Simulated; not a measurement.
# Settings and their price: rock-salt NbC, an end member of the NbC–TiC series (64 atoms)

The cell holds 64 atoms: 32 Nb and 32 C. Cell: a = 8.940 Å, b = 8.940 Å, c = 8.940 Å, α = 90.0°, β = 90.0°, γ = 90.0°. It derives from NbC (rock-salt), repeated 2×2×2. Rock-salt NbC, 2 x 2 x 2 conventional cells, 0 of 32 Nb sites given to Ti at random (x = 0.000), lattice by Vegard's rule (a = 4.47 Å); not relaxed, displaced by a Gaussian of 0.02 Å.

Geometry: as built.

Reference run: Kohn-Sham DFT, PBE, PAW (set soft_2), plane waves, cutoff 420 eV, k-mesh 2×2×2, gaussian smearing of 0.025 eV.

| Quantity | Value |
| --- | --- |
| r.m.s. force component | 0.2568 eV/Å |
| pressure | 3.696 GPa |
| spacing of highest filled and lowest empty level | 0.0016 eV |
| SCF cycles | 8 |
| time | 80 s on 4 threads of Arm Neoverse V2, shared host |

Q: Estimate how much each variant changes the results, and its time and memory.
- cutoff 300 eV
- Γ point alone
- functional BLYP
- k-mesh 3×3×3

Differences are against the plane-wave reference (Kohn-Sham DFT, PBE, PAW (set soft_2), plane waves), whose r.m.s. force component is 0.257 eV/Å. Energies are set beside the reference only for runs with its functional, potentials and electron count. The program adds a Pulay correction for the finite basis to its stress, so pressure follows the cutoff otherwise than in a code without one. Times are for 4 threads of Arm Neoverse V2, shared host. The reference's time includes ELF and grids, which some other runs skip.

```tsv
run	Δ force, r.m.s. (meV/Å)	share of r.m.s. force (%)	Δ energy (meV/atom)	Δ pressure (GPa)	cycles	time	host memory (GiB)
reference	-	-	-	-	8	80 s	5.1
cutoff 300 eV	7.63	2.97	86.9	1.36	7	47 s	3.3
Γ point alone	242	94.3	97.4	-0.0028	9	8.1 s	0.97
functional BLYP	18.6	7.25	-	10.6	8	79 s	5.1
k-mesh 3×3×3	65.5	25.5	-2.11	-0.0519	7	3.8 min	5.4
```

The change to functional BLYP moves the forces by 19 meV/Å r.m.s. (7.2 %). Among numerical settings the force difference runs from 7.6 meV/Å (cutoff 300 eV) to 242 meV/Å (Γ point alone). The tighter setting k-mesh 3×3×3 moves forces by 26 %, so the reference isn't converged in that respect. 

[Logs are printed without paths, hosts, clocks, repeated set-up lines and the standing remarks that a program may print on its own settings, such as how far it seeks lower states.]

[Hosts, paths, dates, database ids (printed as entryN), source tags and the programs' standing remarks are cut or masked in the printed files.]
